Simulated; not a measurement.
# How the conductance of ZrC/GaN/ZrC changes with thickness

Aim: the conductance of ZrC/GaN/ZrC junctions as the barrier thickens. Both electrodes are ZrC rock salt(001); the barrier is GaN zinc blende(001) (Ga and Ga faces). In the first transport cell, after relaxation, the nearest pair of electrode and barrier is C–Ga at 2.93 Å, at a slant, at the lower face and C–Ga at 2.44 Å, at a slant, at the upper one. All share a net of side 3.33 Å, which strains the lower electrode by +0.0 % and the barrier by +3.5 %, against typed lattice constants near PBE's. The first steps treat the bulk electrodes alone.

Main program and level: unnamed code; PBE DFT, plane waves, PAW files, in the first sound run; inputs show where later runs differ.

## 1. Set-up

The structure is cubic, space group Fm-3m (No. 225). Conventional cell: a = 4.710 Å, b = 4.710 Å, c = 4.710 Å, α = 90.00°, β = 90.00°, γ = 90.00°. Nearest to C lie 6 Zr at 2.35 to 2.36 Å. Nearest to Zr lie 6 C at 2.35 to 2.36 Å. Farther neighbours are not listed.

## 2. Layer spacing of the electrode

The electrode is held to the junction's net and relaxed along the normal; its spacing is used for the ideal lead layers.

Contents of input.yaml:

```yaml
crystal:
  lattice:
    - [3.33, 0.0, 0.0]
    - [0.0, 3.33, 0.0]
    - [0.0, 0.0, 4.7104681861]
  atoms:
    - { symbol: C, position: [0.0, 0.0, 0.0] }
    - { symbol: Zr, position: [0.5, 0.5, 0.0] }
    - { symbol: C, position: [0.5, 0.5, 0.5] }
    - { symbol: Zr, position: [0.0, 0.0, 0.5] }
kpoints:
  mp_grid: { grid: [10, 10, 7] }
scf:
  occupations: { method: fermi_dirac, width: 0.1 }
  max_iter: 150
hamiltonian:
  xc: pbe
relax:
  f_tol: 0.01
  max_steps: 40
  cell: { fix: [a, b, angles] }
```

The run is started by

```bash
dft run input.yaml --threads 4 --pin off --max-ram 10240MiB --backend cpu --events-out ev --progress --plain --runs-dir out
```

Numbers of over 12 decimals in the logs are rounded to 6 here.

What it wrote:

```text
Engine: dft, aarch64-unknown-linux-gnu
Pseudopotentials: kind: paw
Pseudopotential: C, paw, valence charge 4, recommended cutoff 420 eV (normal), C.paw
Pseudopotential: Zr, paw, valence charge 12, recommended cutoff 420 eV (normal), Zr.paw
Functional definition: PBE
  parameter kappa = 0.804
  parameter beta = 0.066725
  exchange = pbe_x(kappa = kappa, mu = beta*pi^2/3)
  correlation = pbe_c(beta = beta)
Crystal: 4 atoms, lattice volume = 52.234 Å³
Basis set: ecut = 420 eV, 1023 PW (Γ), exchange–correlation on 48×48×64 points (8 copies of the dense FFT grid, shifted against one another)
Bands: 20, of which v1, the nominal top of the filled ones, is band 16 counted from 1 (15 counted from 0)
Symmetry: 32 space group operations
Space group: I4/mmm (ITA 139), of the structure as read, at distance tolerance 3.7e-5 Å
k-points: 84 of 700
Non-local potential: C, projectors of the file, l = 0: 2, l = 1: 2, l = 2: 1
Non-local potential: Zr, projectors of the file, l = 0: 3, l = 1: 2, l = 2: 2, l = 3: 2
PAW form: soft (Blöchl's): semilocal exchange-correlation on the pseudo side does not see the compensation charge
PAW one-centre angular grid: C, 110 points (default); XC on 64 Gauss nodes
PAW one-centre angular grid: Zr, 590 points (default); XC on 64 Gauss nodes
Initial density: superposition of atomic densities (neutral atoms: chi_scale 0, normalization atom), corrected by the library's trained network
Initial wavefunctions: pseudopotential atomic-orbital guess
Functional: x = pbe(κ = 0.804, μ = 0.219515), c = pbe(β = 0.066725)
SCF iter   1: F=—  HF=-8873.003379 eV  |F-HF|=—  |Δ(HF+E_count)|=         —  Δρ=1.43e-3  dr2=1.02e-3  ethr=1.77e-3  ⟨swp⟩=4.4  Hψ=6618  notcnv=0
preconditioner: auto → Kerker (q_TF=auto, 2.514 Å⁻¹)  [metal: Δε(μ)=0.077 eV  Ē_g=16.601 eV  σ=0.100 eV  W_gap=0.19  n_scr=14 (ndim 8)  ℏωp=27.2 eV  f_vac=0.000  D(μ)=0.54/eV (n_scr^D=2)]
SCF iter   2: F=—  HF=-8873.002311 eV  |F-HF|=—  |Δ(HF+E_count)|=   1.07e-3  Δρ=5.61e-4  dr2=4.50e-5  ethr=3.20e-6  ⟨swp⟩=2.0  Hψ=3610  notcnv=0
SCF iter   3: F=—  HF=-8873.002384 eV  |F-HF|=—  |Δ(HF+E_count)|=   7.31e-5  Δρ=2.94e-4  dr2=1.31e-5  ethr=1.41e-7  ⟨swp⟩=1.1  Hψ=1690  notcnv=0
SCF iter   4: F=—  HF=-8873.002398 eV  |F-HF|=—  |Δ(HF+E_count)|=   1.42e-5  Δρ=2.04e-5  dr2=1.25e-7  ethr=4.10e-8  ⟨swp⟩=2.1  Hψ=2409  notcnv=0
iter 5 did not close the SCF: its close was put off for the readings that it lacked (scf_convergence_deferred on its scf_iter line)
SCF iter   5: F=-8873.002398 eV  HF=-8873.002398 eV  |F-HF|=1.68e-9  |Δ(HF+E_count)|=   9.14e-8  Δρ=4.60e-6  dr2=8.50e-9  ethr=3.90e-10  ⟨swp⟩=2.7  Hψ=2836  notcnv=0
SCF iter   6: F=-8873.002398 eV  HF=-8873.002398 eV  |F-HF|=8.73e-11  |Δ(HF+E_count)|=  7.68e-10  Δρ=1.36e-6  dr2=4.59e-10  ethr=2.66e-11  ⟨swp⟩=2.0  Hψ=4983  notcnv=0
SCF 1 converged in 6 iterations: F = -8873.002398 eV  dr2 = 4.59e-10
  greatest PAW one-centre occupation: 0.996 electrons in one spin orbital (limit 2), on the Zr atom at site 3 (counted from 0), in its partial waves of l = 0
relax step   1: F+E_penalty+E_count = -8873.00239839 eV  Δ(F+E_penalty+E_count) = +0.000e0 eV  max|allowed force component| = 8.117e-30 eV/Å  Δτ_max = 0.0000 Å  P = -0.136 GPa  Ω = 52.234 Å³  fix = [a, b, alpha, beta, gamma]  reactions: a -0.037, b -0.037 GPa  (6 SCF iters, dr2 threshold 1.00e-7 eV, accepted)
Crystal: 4 atoms, lattice volume = 52.183 Å³
Initial density: handed on by an earlier stage of this run
Initial wavefunctions: those handed on with the density
iter 1 solved again at ethr=8.58e-8 eV; its pass at ethr=3.10e-3 eV (dr2=2.75e-5 eV) is discarded
SCF iter   1: F=—  HF=-8873.002481 eV  |F-HF|=—  |Δ(HF+E_count)|=         —  Δρ=2.20e-4  dr2=2.82e-5  ethr=8.58e-8  ⟨swp⟩=2.0  Hψ=9617  notcnv=0
preconditioner: auto → Kerker (q_TF=auto, 2.515 Å⁻¹)  [metal: Δε(μ)=0.080 eV  Ē_g=16.603 eV  σ=0.100 eV  W_gap=0.20  n_scr=14 (ndim 8)  ℏωp=27.2 eV  f_vac=0.000  D(μ)=0.54/eV (n_scr^D=2)]
SCF iter   2: F=—  HF=-8873.002498 eV  |F-HF|=—  |Δ(HF+E_count)|=   1.71e-5  Δρ=9.98e-5  dr2=5.42e-6  ethr=8.58e-8  ⟨swp⟩=2.0  Hψ=2287  notcnv=0
SCF iter   3: F=—  HF=-8873.002496 eV  |F-HF|=—  |Δ(HF+E_count)|=   1.82e-6  Δρ=3.50e-5  dr2=7.70e-7  ethr=1.69e-8  ⟨swp⟩=2.0  Hψ=2312  notcnv=0
SCF iter   4: F=-8873.002496 eV  HF=-8873.002496 eV  |F-HF|=2.14e-9  |Δ(HF+E_count)|=   2.57e-7  Δρ=7.21e-6  dr2=1.45e-8  ethr=8.63e-10  ⟨swp⟩=4.0  Hψ=5388  notcnv=0
SCF 2 converged in 4 iterations: F = -8873.002496 eV  dr2 = 1.45e-8
relax step   2: F+E_penalty+E_count = -8873.00249565 eV  Δ(F+E_penalty+E_count) = -9.726e-5 eV  max|allowed force component| = 3.846e-30 eV/Å  Δτ_max = 0.0000 Å  P = +0.083 GPa  Ω = 52.183 Å³  energy of the carried Pulay correction = +6.354e-5 eV  fix = [a, b, alpha, beta, gamma]  reactions: a +0.064, b +0.064 GPa  (4 SCF iters, dr2 threshold 2.76e-7 eV, accepted)
Crystal: 4 atoms, lattice volume = 52.196 Å³
iter 1 solved again at ethr=6.07e-9 eV; its pass at ethr=3.10e-3 eV (dr2=1.94e-6 eV) is discarded
SCF iter   1: F=—  HF=-8873.002460 eV  |F-HF|=—  |Δ(HF+E_count)|=         —  Δρ=6.12e-5  dr2=1.99e-6  ethr=6.07e-9  ⟨swp⟩=2.0  Hψ=9619  notcnv=0
preconditioner: auto → Kerker (q_TF=auto, 2.515 Å⁻¹)  [metal: Δε(μ)=0.080 eV  Ē_g=16.602 eV  σ=0.100 eV  W_gap=0.20  n_scr=14 (ndim 8)  ℏωp=27.2 eV  f_vac=0.000  D(μ)=0.55/eV (n_scr^D=2)]
SCF iter   2: F=—  HF=-8873.002484 eV  |F-HF|=—  |Δ(HF+E_count)|=   2.36e-5  Δρ=2.65e-5  dr2=3.34e-7  ethr=6.07e-9  ⟨swp⟩=2.0  Hψ=2345  notcnv=0
SCF iter   3: F=—  HF=-8873.002484 eV  |F-HF|=—  |Δ(HF+E_count)|=   1.15e-7  Δρ=8.88e-6  dr2=4.59e-8  ethr=1.04e-9  ⟨swp⟩=2.0  Hψ=2314  notcnv=0
SCF iter   4: F=-8873.002484 eV  HF=-8873.002484 eV  |F-HF|=9.82e-11  |Δ(HF+E_count)|=   1.74e-8  Δρ=1.72e-6  dr2=8.38e-10  ethr=1.15e-10  ⟨swp⟩=4.0  Hψ=5311  notcnv=0
SCF 3 converged in 4 iterations: F = -8873.002484 eV  dr2 = 8.38e-10
relax step   3: F+E_penalty+E_count = -8873.00248383 eV  Δ(F+E_penalty+E_count) = +1.182e-5 eV  max|allowed force component| = 2.465e-30 eV/Å  Δτ_max = 0.0000 Å  P = +0.025 GPa  Ω = 52.196 Å³  energy of the carried Pulay correction = +4.654e-5 eV  fix = [a, b, alpha, beta, gamma]  reactions: a +0.037, b +0.037 GPa  (4 SCF iters, dr2 threshold 3.68e-8 eV, accepted)
Initial wavefunctions: pseudopotential atomic-orbital guess (no wavefunctions were taken with the density)
iter 1 solved again at ethr=8.31e-8 eV; its pass at ethr=3.10e-3 eV (dr2=2.66e-5 eV) is discarded
SCF iter   1: F=—  HF=-8873.002410 eV  |F-HF|=—  |Δ(HF+E_count)|=         —  Δρ=4.94e-6  dr2=3.60e-9  ethr=8.31e-8  ⟨swp⟩=3.1  Hψ=11451  notcnv=0
eigensolver tolerance schedule: the retry pair's looser diagonalisation over-reported the residual by 7374.73 of it (diagonalisation noise at 0.25 of the residual, at the tolerance the schedule requests for it); recorded, not acted on — ethr = c·dr2/N_el stays at c = 1.0e-1
SCF iter   2: F=—  HF=-8873.002434 eV  |F-HF|=—  |Δ(HF+E_count)|=   2.40e-5  Δρ=2.85e-6  dr2=8.23e-10  ethr=1.13e-11  ⟨swp⟩=3.0  Hψ=4148  notcnv=0
SCF iter   3: F=—  HF=-8873.002434 eV  |F-HF|=—  |Δ(HF+E_count)|=   1.24e-9  Δρ=1.52e-6  dr2=2.66e-10  ethr=2.57e-12  ⟨swp⟩=1.0  Hψ=1680  notcnv=0
SCF iter   4: F=-8873.002434 eV  HF=-8873.002434 eV  |F-HF|=1.82e-12  |Δ(HF+E_count)|=  4.66e-10  Δρ=1.35e-7  dr2=4.58e-12  ethr=1.00e-12  ⟨swp⟩=3.0  Hψ=6504  notcnv=0
SCF 4 converged in 4 iterations: F = -8873.002434 eV  dr2 = 4.58e-12
relax step   4: F+E_penalty+E_count = -8873.00243416 eV  Δ(F+E_penalty+E_count) = +4.966e-5 eV  max|allowed force component| = 1.553e-30 eV/Å  Δτ_max = 0.0000 Å  P = +0.023 GPa  Ω = 52.196 Å³  fix = [a, b, alpha, beta, gamma]  reactions: a +0.036, b +0.036 GPa  stress off target by 3.03e-3 GPa on what of the cell is left free  SCF on the basis re-selected at this cell (its energy is not comparable with the rows above)  (4 SCF iters)
basis re-selected at this cell: Δ(F+E_penalty+E_count) = +4.966e-5 eV, ΔP = -0.001 GPa vs the last step (what re-selecting the basis moved, of the pressure what is left beyond the Pulay correction that the steps carried, after the strain that the cell walked since its last selection, with what the two solves' SCF thresholds leave and, on support functions, any second-order correction that the steps lacked; it is no m [...]
SCF converged after 4 iterations
Free energy (F): -8873.002434 eV
Harris-Foulkes:  -8873.002434 eV  (|F-HF|=1.82e-12)
Internal energy: -8872.983460 eV  (E = F + TS)
E sigma→0 (E₀):  -8872.992947 eV
Entropy (-TS):   -0.018974 eV (-4.744 meV/atom)
Fermi energy:    14.793448 eV
--- Per-component energies (eV) ---
  E_band       = -100.432713
  E_kinetic    = 844.424991
  E_local      = -1194.865464  (includes V_loc(G=0)·N_el)
  E_nonlocal   = 208.771565
  E_hartree    = 358.666312
  E_xc         = -422.672934
  E_vxc        = -505.294873  (∫ρ·V_xc dr)
  E_paw        = -6103.974838  (= ΣΔE_a)
  E_vpaw       = -170.801626  (= ΣTr[D̂ρ^β])
  E_aug_tail   = 0.000068  (compensation charges beyond the density's cutoff)
  E_ewald      = -2563.333161
  E_smearing   = -0.018974  (= −TS)
  E_closure    = 0.000000  (closes the sum)
  Σ components = -8873.002434   (vs F -8873.002434, Δ=0.00e0)
--- Forces (eV/Å), atoms counted from 1 ---
  atom   1  C      0.00000000     0.00000000     0.00000000
  atom   2  Zr    -0.00000000     0.00000000     0.00000000
  atom   3  C      0.00000000     0.00000000     0.00000000
  atom   4  Zr     0.00000000    -0.00000000     0.00000000
  max |Σ_I F_I| component: 7.40e-31 eV/Å
--- Stress (GPa, compression-positive) ---
        0.036370       0.000000       0.000000
       -0.000000       0.036370       0.000000
        0.000000       0.000000      -0.003034
  P = ⅓ Tr σ = 0.0232 GPa (0.232 kbar)
--- Relaxed structure (3 steps of the walk, 3 accepted, 1 SCFs on fresh bases) ---
  F+E_penalty+E_count = -8873.00243416 eV   max|allowed force component| = 1.553e-30 eV/Å   (the final SCF, on the basis selected at the relaxed cell)
  cell:  # Å, volume = 52.1965 Å³
    - [3.33, 0, 0.0]
    - [0, 3.33, 0.0]
    - [0.0, 0.0, 4.707092]
  atoms:
    - { symbol: C, position: [0, 0, 0.0] }
    - { symbol: Zr, position: [0.5, 0.5, 0.0] }
    - { symbol: C, position: [0.5, 0.5, 0.5] }
    - { symbol: Zr, position: [0, 0, 0.5] }
```

Wall time 5.8 s (4 threads of Arm Neoverse V1, shared host); peak memory 0.4 GiB.

Little changed from the start: no atom moved by 0.005 Å and no cell edge by 0.1 %.

This step gave:

```yaml
free_energy: -8873.0024 eV
fermi_energy: 14.79 eV
pressure: 0.02324 GPa
```

(Continued in part 2 of 5.)

[Logs are printed without paths, hosts, clocks, repeated set-up lines and the standing remarks that a program may print on its own settings, such as how far it seeks lower states.]

[Hosts, paths, dates, database ids (printed as entryN), source tags and the programs' standing remarks are cut or masked in the printed files.]
